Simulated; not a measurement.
# Dielectric response of CaF2 (110) films, part 2 of 5

Wanted: ε of fluorite CaF2 (110) by finite fields on slabs, and the band edges against the vacuum where run.

Plane-wave DFT, PBE, built-in PAW (the session's first sound run).

So far, gap on the k-mesh (eV): step 2 (relaxing the slab, 12 atoms, units 4) 5.74.

### 3. Single point, 12 atoms, units 4, field 0.1 V/Å

A sawtooth potential applies the field, turning back in the middle of the vacuum. With the dipole correction the typed value is the field outside the slab. The induced dipole is small, so the SCF threshold is tight.

input.yaml

```yaml
crystal:
  lattice:
    - [3.86080303, 0.0, 0.0]
    - [0.0, 5.46, 0.0]
    - [0.0, 0.0, 23.7912045379]
  atoms:
    - { symbol: Ca, position: [0.5, 0.5, 0.3843058243] }
    - { symbol: F, position: [0.0, 0.7386249823, 0.3756253889] }
    - { symbol: F, position: [0.0, 0.2613750177, 0.3756253889] }
    - { symbol: Ca, position: [0.0, 0.0, 0.4534064257] }
    - { symbol: F, position: [0.5, 0.2494236404, 0.459965687] }
    - { symbol: F, position: [0.5, 0.7505763596, 0.459965687] }
    - { symbol: Ca, position: [0.5, 0.5, 0.5465935829] }
    - { symbol: F, position: [0.0, 0.7494236557, 0.5400343025] }
    - { symbol: F, position: [0.0, 0.2505763443, 0.5400343025] }
    - { symbol: Ca, position: [0.0, 0.0, 0.6156941796] }
    - { symbol: F, position: [0.5, 0.2386249728, 0.6243746153] }
    - { symbol: F, position: [0.5, 0.7613750272, 0.6243746153] }
kpoints:
  mp_grid: { grid: [8, 6, 1] }
hamiltonian:
  xc: pbe
scf:
  occupations: { method: fixed }
  convergence: { dr2_threshold: 1.0e-10 }
efield:
  axis: 3
  dipole_correction: true
  ramp_position: 0.97
  ramp_width: 0.06
  amplitude: 0.1
output:
  write_potential: true
  write_density: true
  volumetric_format: npy
```

Command:

```console
> dft run input.yaml --threads 4 --pin off --max-ram 12288MiB --backend cpu --events-out ev --progress --plain --runs-dir out
```

Numbers of over 12 decimals in the logs are rounded to 6 here.

Output:

```text
[...]
Crystal: 12 atoms, lattice volume = 501.518 Å³
Basis set: ecut = 420 eV, 9829 PW (Γ)
Bands: 60, of which v1, the nominal top of the filled ones, is band 48 counted from 1 (47 counted from 0)
Symmetry: 4 space group operations
k-points: 20 of 48
[...]
SCF iter   1: F=—  HF=-13764.455906 eV  |F-HF|=—  |Δ(HF+E_count)|=         —  Δρ=6.54e-2  dr2=2.20e1  ethr=3.10e-3  p=0.099 e·Å  D=3.58e-2 V/Å  ΔV_dip=-0.85 eV  dr2_dipole=1.60e-3  V_vac-E_F(+/−)=14.03/12.71 eV  ⟨swp⟩=7.2  Hψ=4171  notcnv=0  defer=190
[...]
SCF iter  12: F=-13757.732038 eV  HF=-13757.732038 eV  |F-HF|=6.91e-11  |Δ(HF+E_count)|=  4.51e-10  Δρ=1.68e-7  dr2=4.31e-11  ethr=1.00e-12  p=0.054 e·Å  D=1.94e-2 V/Å  ΔV_dip=-0.46 eV  dr2_dipole=4.50e-15  V_vac-E_F(+/−)=7.52/5.81 eV  ⟨swp⟩=32.0  Hψ=7946  notcnv=0
SCF 1 converged in 12 iterations: F = -13757.732038 eV  dr2 = 4.31e-11
[...]
SCF converged after 12 iterations
[...]
Free energy (F): -13757.732038 eV
[...]
Internal energy: -13757.732038 eV  (E = F + TS)
E sigma→0 (E₀):  -13757.732038 eV
Fermi energy:    -3.245431 eV
Dipole field:    D = 0.019441 V/Å  (p = 0.053882 e·Å, saw-weighted, corrected)
Work function:   not extracted (applied field tilts the vacuum); planar V_es + V_field profile in the machine report
[...]
--- Band table (eV; the first three rows and the last of 20) ---
  k-point 0: bands = [... 44 lower, -4.1737, -3.9845, -3.4988, -3.2454, 2.1651, 2.7068, 3.2309, 4.0956, ... 8 higher]
  k-point 1: bands = [... 44 lower, -4.1894, -4.0039, -3.6444, -3.3913, 2.3065, 2.8485, 3.3749, 4.1854, ... 8 higher]
  k-point 2: bands = [... 44 lower, -4.1362, -4.0375, -3.9905, -3.7439, 2.6879, 3.2255, 3.7860, 4.0992, ... 8 higher]
  k-point 19: bands = [... 44 lower, -4.1421, -4.1347, -3.9956, -3.9237, 4.2955, 4.4370, 4.4680, 4.6775, ... 8 higher]
```

Wall time 24 s (4 threads of Arm Neoverse V1, shared host); peak memory 1.2 GiB; 91 s of CPU time.

Numbers from this step:

| Property | Result |
| --- | --- |
| gap on the k-mesh | 5.411 eV |
| dipole along the normal | 0.05388 e·Å |

The dipole is 0.0539 e·Å, and the gap on the mesh 5.411 eV.

### 4. Single point, 12 atoms, units 4, field -0.1 V/Å

input.yaml: that of step 3 with these lines changed.

```diff
@@ -30,3 +30,3 @@
   ramp_width: 0.06
-  amplitude: 0.1
+  amplitude: -0.1
 output:
```

Output:

```text
[...]
Crystal: 12 atoms, lattice volume = 501.518 Å³
Basis set: ecut = 420 eV, 9829 PW (Γ)
Bands: 60, of which v1, the nominal top of the filled ones, is band 48 counted from 1 (47 counted from 0)
Symmetry: 4 space group operations
k-points: 20 of 48
[...]
k-point 0: bands = [... 44 lower, -4.1737, -3.9844, -3.4989, -3.2454, 2.1654, 2.7066, 3.2291, 4.0958, ... 8 higher]
  k-point 1: bands = [... 44 lower, -4.1893, -4.0039, -3.6445, -3.3913, 2.3069, 2.8482, 3.3731, 4.1855, ... 8 higher]
  k-point 2: bands = [... 44 lower, -4.1362, -4.0375, -3.9905, -3.7439, 2.6883, 3.2252, 3.7841, 4.0993, ... 8 higher]
  k-point 19: bands = [... 44 lower, -4.1421, -4.1347, -3.9956, -3.9237, 4.2956, 4.4370, 4.4680, 4.6775, ... 8 higher]
[key lines of the parts left out:]
SCF converged after 12 iterations
Free energy (F): -13757.732037 eV
Fermi energy:    -3.245412 eV
Dipole field:    D = -0.019436 V/Å  (p = -0.053869 e·Å, saw-weighted, corrected)
```

It took 23 s on 4 threads; peak memory 1.2 GiB; 90 s of CPU time.

The dipole is -0.0539 e·Å, and the gap on the mesh 5.411 eV.

### 5. Response with the atoms held, 12 atoms, units 4

This step: plane-wave DFT, PBE, built-in PAW; response to a field along the normal, atoms held.

The two fields give this film's response with the atoms held: the electronic part.

This step gave:

```
equivalent conductor thickness p/(ε₀AE) : 4.625 Å
distance between the outer atoms        : 5.918 Å
thickness                               : 7.722 Å
```

Local field over the applied field, running mean. From the potentials at -0.1 and 0.1 V/Å; running mean over 1.93 Å, taken twice. Table of local field over applied field by z:

| z (Å) | local field over applied field |
| --- | --- |
| 4.5 | 1.000 |
| 5.0 | 0.999 |
| 5.5 | 0.995 |
| 6.0 | 0.986 |
| 6.5 | 0.960 |
| 7.0 | 0.903 |
| 7.5 | 0.807 |
| 8.0 | 0.686 |
| 8.5 | 0.567 |
| 9.0 | 0.478 |
| 9.5 | 0.429 |
| 10.0 | 0.417 |
| 10.5 | 0.423 |
| 11.0 | 0.437 |
| 11.5 | 0.449 |
| 12.0 | 0.452 |
| 12.5 | 0.445 |
| 13.0 | 0.431 |
| 13.5 | 0.419 |
| 14.0 | 0.419 |
| 14.5 | 0.444 |
| 15.0 | 0.510 |
| 15.5 | 0.615 |
| 16.0 | 0.738 |
| 16.5 | 0.852 |
| 17.0 | 0.931 |
| 17.5 | 0.973 |
| 18.0 | 0.991 |
| 18.5 | 0.997 |
| 19.0 | 0.999 |
| 19.5 | 1.000 |

Electrons, planar mean, per unit field. Table of induced electron density by z:

z (Å), induced electron density (e/Å³ per V/Å) and a bar from the least value:
```
     4.01    0.00000 ###############
     4.46    0.00000 ###############
     4.91    0.00000 ###############
     5.35    0.00001 ###############
     5.65    0.00002 ###############
     6.10    0.00006 ###############
     6.54    0.00016 ################
     6.99    0.00042 #################
     7.43    0.00103 ####################
     7.88    0.00221 #########################
     8.33    0.00330 ##############################
     8.77    0.00075 ##################
     9.07    0.00084 ###################
     9.52   -0.00220 #####
     9.96    0.00000 ###############
    10.41    0.00199 ########################
    10.85   -0.00060 ############
    11.30   -0.00174 #######
    11.75   -0.00103 ##########
    12.04    0.00102 ####################
    12.49    0.00174 #######################
    12.94    0.00060 ##################
    13.38   -0.00199 ######
    13.83    0.00000 ###############
    14.27    0.00220 #########################
    14.72   -0.00083 ###########
    15.02   -0.00074 ############
    15.46   -0.00330 
    15.91   -0.00221 #####
    16.36   -0.00103 ##########
    16.80   -0.00042 #############
    17.25   -0.00016 ##############
    17.69   -0.00006 ###############
    18.14   -0.00002 ###############
    18.44   -0.00001 ###############
    18.88    0.00000 ###############
    19.33    0.00000 ###############
    19.78    0.00000 ###############
```

By hand: between -0.1 and 0.1 V/Å the dipole changes by 0.1078 e·Å, a slope of 0.5388 e·Å²/V. A perfect conductor of thickness t has p = ε₀AEt, so t = 180.95 × 0.5388 / 21.080 = 4.62 Å (e/ε₀ = 180.95 V·Å, A in Å²).

The induced dipole is that of a conductor 4.62 Å thick.

### 6. Relaxing in the field, 12 atoms, field 0.05 V/Å

This step: plane-wave DFT, PBE, built-in PAW.

Now the atoms may follow the field. A weak field makes forces of meV/Å to tens of meV/Å, so the force tolerance is set well below the usual one.

input.yaml: that of step 4 with these lines changed.

```diff
@@ -30,3 +30,6 @@
   ramp_width: 0.06
-  amplitude: -0.1
+  amplitude: 0.05
+relax:
+  f_tol: 0.0006
+  max_steps: 70
 output:
```

Output:

```text
[...]
Crystal: 12 atoms, lattice volume = 501.518 Å³
Basis set: ecut = 420 eV, 9829 PW (Γ), exchange–correlation on 54×80×320 points (8 copies of the dense FFT grid, shifted against one another)
Bands: 60, of which v1, the nominal top of the filled ones, is band 48 counted from 1 (47 counted from 0)
Symmetry: 4 space group operations
k-points: 20 of 48
[...]
SCF iter   1: F=—  HF=-13764.452386 eV  |F-HF|=—  |Δ(HF+E_count)|=         —  Δρ=6.54e-2  dr2=2.20e1  ethr=3.10e-3  p=0.050 e·Å  D=1.79e-2 V/Å  ΔV_dip=-0.43 eV  dr2_dipole=4.00e-4  V_vac-E_F(+/−)=13.71/13.05 eV  ⟨swp⟩=7.2  Hψ=4112  notcnv=0  defer=190
[...]
SCF iter  12: F=-13757.729576 eV  HF=-13757.729576 eV  |F-HF|=9.09e-12  |Δ(HF+E_count)|=  3.58e-10  Δρ=1.63e-7  dr2=4.04e-11  ethr=1.00e-12  p=0.027 e·Å  D=9.72e-3 V/Å  ΔV_dip=-0.23 eV  dr2_dipole=7.20e-15  V_vac-E_F(+/−)=7.17/6.32 eV  ⟨swp⟩=6.8  Hψ=5939  notcnv=0
SCF 1 converged in 12 iterations: F = -13757.729576 eV  dr2 = 4.04e-11
[...]
relax step   1: F+E_penalty+E_count = -13757.72957609 eV  Δ(F+E_penalty+E_count) = +0.000e0 eV  max|allowed force component| = 5.395e-2 eV/Å  Δτ_max = 0.0000 Å  (12 SCF iters, accepted)
[...]
SCF iter   8: F=-13757.729934 eV  HF=-13757.729934 eV  |F-HF|=1.53e-10  |Δ(HF+E_count)|=  1.78e-10  Δρ=1.15e-7  dr2=2.74e-11  ethr=1.00e-12  p=0.047 e·Å  D=1.71e-2 V/Å  ΔV_dip=-0.41 eV  dr2_dipole=1.45e-13  V_vac-E_F(+/−)=7.15/6.47 eV  ⟨swp⟩=6.5  Hψ=5713  notcnv=0
SCF 2 converged in 8 iterations: F = -13757.729934 eV  dr2 = 2.74e-11
[...]
relax step   2: F+E_penalty+E_count = -13757.72993425 eV  Δ(F+E_penalty+E_count) = -3.582e-4 eV  max|allowed force component| = 1.579e-2 eV/Å  Δτ_max = 0.0045 Å  (8 SCF iters, accepted)
SCF iter   1: F=—  HF=-13757.730363 eV  |F-HF|=—  |Δ(HF+E_count)|=         —  Δρ=6.06e-5  dr2=4.70e-5  ethr=8.83e-7  p=0.047 e·Å  D=1.71e-2 V/Å  ΔV_dip=-0.41 eV  dr2_dipole=1.02e-5  V_vac-E_F(+/−)=7.15/6.47 eV  ⟨swp⟩=3.9  Hψ=2167  notcnv=0  defer=200
[...]
SCF iter   7: F=-13757.729985 eV  HF=-13757.729985 eV  |F-HF|=7.46e-11  |Δ(HF+E_count)|=  1.53e-10  Δρ=1.05e-7  dr2=2.59e-11  ethr=1.00e-12  p=0.043 e·Å  D=1.56e-2 V/Å  ΔV_dip=-0.37 eV  dr2_dipole=1.64e-14  V_vac-E_F(+/−)=7.16/6.44 eV  ⟨swp⟩=6.3  Hψ=5843  notcnv=0
SCF 3 converged in 7 iterations: F = -13757.729985 eV  dr2 = 2.59e-11
relax step   3: F+E_penalty+E_count = -13757.72998545 eV  Δ(F+E_penalty+E_count) = -5.121e-5 eV  max|allowed force component| = 1.162e-3 eV/Å  Δτ_max = 0.0014 Å  (7 SCF iters, accepted)
[...]
relax step   4: F+E_penalty+E_count = -13757.72998586 eV  Δ(F+E_penalty+E_count) = -4.099e-7 eV  max|allowed force component| = 6.979e-4 eV/Å  Δτ_max = 0.0001 Å  (5 SCF iters, accepted)
SCF iter   1: F=—  HF=-13757.729986 eV  |F-HF|=—  |Δ(HF+E_count)|=         —  Δρ=1.49e-6  dr2=1.72e-8  ethr=3.74e-10  p=0.043 e·Å  D=1.56e-2 V/Å  ΔV_dip=-0.37 eV  dr2_dipole=1.04e-10  V_vac-E_F(+/−)=7.16/6.44 eV  ⟨swp⟩=3.0  Hψ=3250  notcnv=0  defer=153
[...]
SCF iter   4: F=-13757.729986 eV  HF=-13757.729986 eV  |F-HF|=1.24e-10  |Δ(HF+E_count)|=  2.73e-11  Δρ=7.40e-8  dr2=1.66e-11  ethr=1.00e-12  p=0.043 e·Å  D=1.56e-2 V/Å  ΔV_dip=-0.37 eV  dr2_dipole=3.63e-14  V_vac-E_F(+/−)=7.16/6.44 eV  ⟨swp⟩=6.6  Hψ=5790  notcnv=0
SCF 5 converged in 4 iterations: F = -13757.729986 eV  dr2 = 1.66e-11
relax step   5: F+E_penalty+E_count = -13757.72998592 eV  Δ(F+E_penalty+E_count) = -5.580e-8 eV  max|allowed force component| = 3.808e-4 eV/Å  Δτ_max = 0.0001 Å  (4 SCF iters, accepted)
NSCF: frozen V_eff on 20 k-points
the band table was solved once a step of the walk had ended and its energy, with any forces and stress, was formed, with the checks that follow a solve (7663 applications of the Hamiltonian). They found nothing against the state; the energy, forces and stress were not computed again (output.eigenvalues in the input reference)
[...]
SCF converged after 4 iterations
[...]
Free energy (F): -13757.729986 eV
[...]
Internal energy: -13757.729986 eV  (E = F + TS)
E sigma→0 (E₀):  -13757.729986 eV
Fermi energy:    -3.361670 eV
Dipole field:    D = 0.015604 V/Å  (p = 0.043249 e·Å, saw-weighted, corrected)
Work function:   not extracted (applied field tilts the vacuum); planar V_es + V_field profile in the machine report
[...]
--- Forces (eV/Å), atoms counted from 1 ---
  atom   1  Ca     0.00000000     0.00000000     0.00004894
  atom   2  F      0.00000000    -0.00000930     0.00001068
  atom   3  F      0.00000000     0.00000930     0.00001068
  atom   4  Ca     0.00000000     0.00000000    -0.00007086
  atom   5  F      0.00000000     0.00002199    -0.00007240
  atom   6  F      0.00000000    -0.00002199    -0.00007240
  atom   7  Ca     0.00000000     0.00000000     0.00038100
  atom   8  F      0.00000000    -0.00002783     0.00005961
  atom   9  F      0.00000000     0.00002783     0.00005961
  atom  10  Ca     0.00000000     0.00000000    -0.00022835
  atom  11  F      0.00000000     0.00008406    -0.00006188
  atom  12  F      0.00000000    -0.00008406    -0.00006188
  max |Σ_I F_I| component: 2.74e-6 eV/Å
--- Band table (eV; the first three rows and the last of 20) ---
  k-point 0: bands = [... 44 lower, -4.1119, -4.0747, -3.3845, -3.3617, 2.3422, 2.5485, 3.4909, 4.1527, ... 8 higher]
  k-point 1: bands = [... 44 lower, -4.1336, -4.0924, -3.5304, -3.5074, 2.4926, 2.6792, 3.6401, 4.2526, ... 8 higher]
  k-point 2: bands = [... 44 lower, -4.1525, -4.1127, -3.8825, -3.8591, 2.8871, 3.0382, 4.0645, 4.2548, ... 8 higher]
  k-point 19: bands = [... 44 lower, -4.0980, -4.0801, -4.0497, -4.0234, 4.4503, 4.4811, 4.4862, 4.5262, ... 8 higher]
--- Relaxed structure (5 steps of the walk, 5 accepted, 0 SCFs on fresh bases) ---
  F+E_penalty+E_count = -13757.72998592 eV   max|allowed force component| = 3.808e-4 eV/Å
  atoms:
    - { symbol: Ca, position: [0.5, 0.500000, 0.384438] }
    - { symbol: F, position: [0.0, 0.738658, 0.375535] }
    - { symbol: F, position: [0.0, 0.261342, 0.375535] }
    - { symbol: Ca, position: [0.0, 0.0, 0.453497] }
    - { symbol: F, position: [0.5, 0.249357, 0.459947] }
    - { symbol: F, position: [0.5, 0.750643, 0.459947] }
    - { symbol: Ca, position: [0.5, 0.500000, 0.546715] }
    - { symbol: F, position: [0.0, 0.749514, 0.540003] }
    - { symbol: F, position: [0.0, 0.250486, 0.540003] }
    - { symbol: Ca, position: [0.0, 0.0, 0.615804] }
    - { symbol: F, position: [0.5, 0.238603, 0.624287] }
    - { symbol: F, position: [0.5, 0.761397, 0.624287] }
```

It took 57 s on 4 threads; peak memory 1.1 GiB.

Hardly anything moved in the relaxation; the energy changed by under 0.2 meV an atom.

Numbers from this step:

| Property | Result |
| --- | --- |
| gap on the k-mesh | 5.704 eV |
| dipole along the normal | 0.04325 e·Å |

The relaxation took 5 steps and lowered the energy by 4.1e-4 eV; the largest force on the free atoms ends at 3.8e-4 eV/Å.

The dipole is 0.0432 e·Å, and the gap on the mesh 5.704 eV.

### 7. Field on, atoms free, 12 atoms, field -0.05 V/Å

The opposite sign, again from the field-free geometry; the difference of the two cancels what relaxes without a field.

input.yaml: that of step 6 with these lines changed.

```diff
@@ -30,3 +30,3 @@
   ramp_width: 0.06
-  amplitude: 0.05
+  amplitude: -0.05
 relax:
```

Output:

```text
[...]
Crystal: 12 atoms, lattice volume = 501.518 Å³
Basis set: ecut = 420 eV, 9829 PW (Γ), exchange–correlation on 54×80×320 points (8 copies of the dense FFT grid, shifted against one another)
Bands: 60, of which v1, the nominal top of the filled ones, is band 48 counted from 1 (47 counted from 0)
Symmetry: 4 space group operations
k-points: 20 of 48
[...]
- { symbol: Ca, position: [0.0, 0, 0.453285] }
    - { symbol: F, position: [0.5, 0.249514, 0.459997] }
    - { symbol: F, position: [0.5, 0.750486, 0.459997] }
    - { symbol: Ca, position: [0.5, 0.500000, 0.546503] }
    - { symbol: F, position: [0.0, 0.749357, 0.540053] }
    - { symbol: F, position: [0.0, 0.250643, 0.540053] }
    - { symbol: Ca, position: [0.0, 0, 0.615562] }
    - { symbol: F, position: [0.5, 0.238658, 0.624465] }
    - { symbol: F, position: [0.5, 0.761342, 0.624465] }
[key lines of the parts left out:]
SCF converged after 4 iterations
Free energy (F): -13757.729986 eV
Fermi energy:    -3.361670 eV
Dipole field:    D = -0.015604 V/Å  (p = -0.043249 e·Å, saw-weighted, corrected)
```

Wall time 57 s (4 threads); peak memory 1.1 GiB; 3.7 min of CPU time.

Hardly anything moved in the relaxation; the energy changed by under 0.2 meV an atom.

The relaxation took 5 steps and lowered the energy by 4.1e-4 eV; the largest force on the free atoms ends at 3.8e-4 eV/Å.

The dipole is -0.0432 e·Å, and the gap on the mesh 5.704 eV.

### 8. Response with the atoms relaxed, 12 atoms, units 4

This step: plane-wave DFT, PBE, built-in PAW; response to a field along the normal, atoms relaxed.

The two relaxed runs give the static response.

Numbers from this step:

* equivalent conductor thickness p/(ε₀AE): 7.425 Å

Local field over the applied field, running mean. From the potentials at -0.05 and 0.05 V/Å; running mean over 1.93 Å, taken twice. Table of local field over applied field by z:

| z (Å) | local field over applied field |
| --- | --- |
| 5 | 0.999 |
| 6 | 0.985 |
| 7 | 0.855 |
| 8 | 0.515 |
| 9 | 0.147 |
| 10 | -0.0207 |
| 11 | 0.112 |
| 12 | 0.241 |
| 13 | 0.0504 |
| 14 | -0.0352 |
| 15 | 0.234 |
| 16 | 0.614 |
| 17 | 0.892 |
| 18 | 0.991 |
| 19 | 0.999 |

The induced dipole is that of a conductor 7.42 Å thick.

(Part 2 of 5 ends here.)

[Logs are printed without paths, hosts, clocks, repeated set-up lines and the standing remarks that a program may print on its own settings, such as how far it seeks lower states.]

[Hosts, paths, dates, database ids (printed as entryN), source tags and the programs' standing remarks are cut or masked in the printed files.]

[Maps of the electrostatic potential energy from the program leave out the sawtooth potential of an applied field or a dipole correction, so their vacuum need not be flat; planar profiles and work functions include it.]
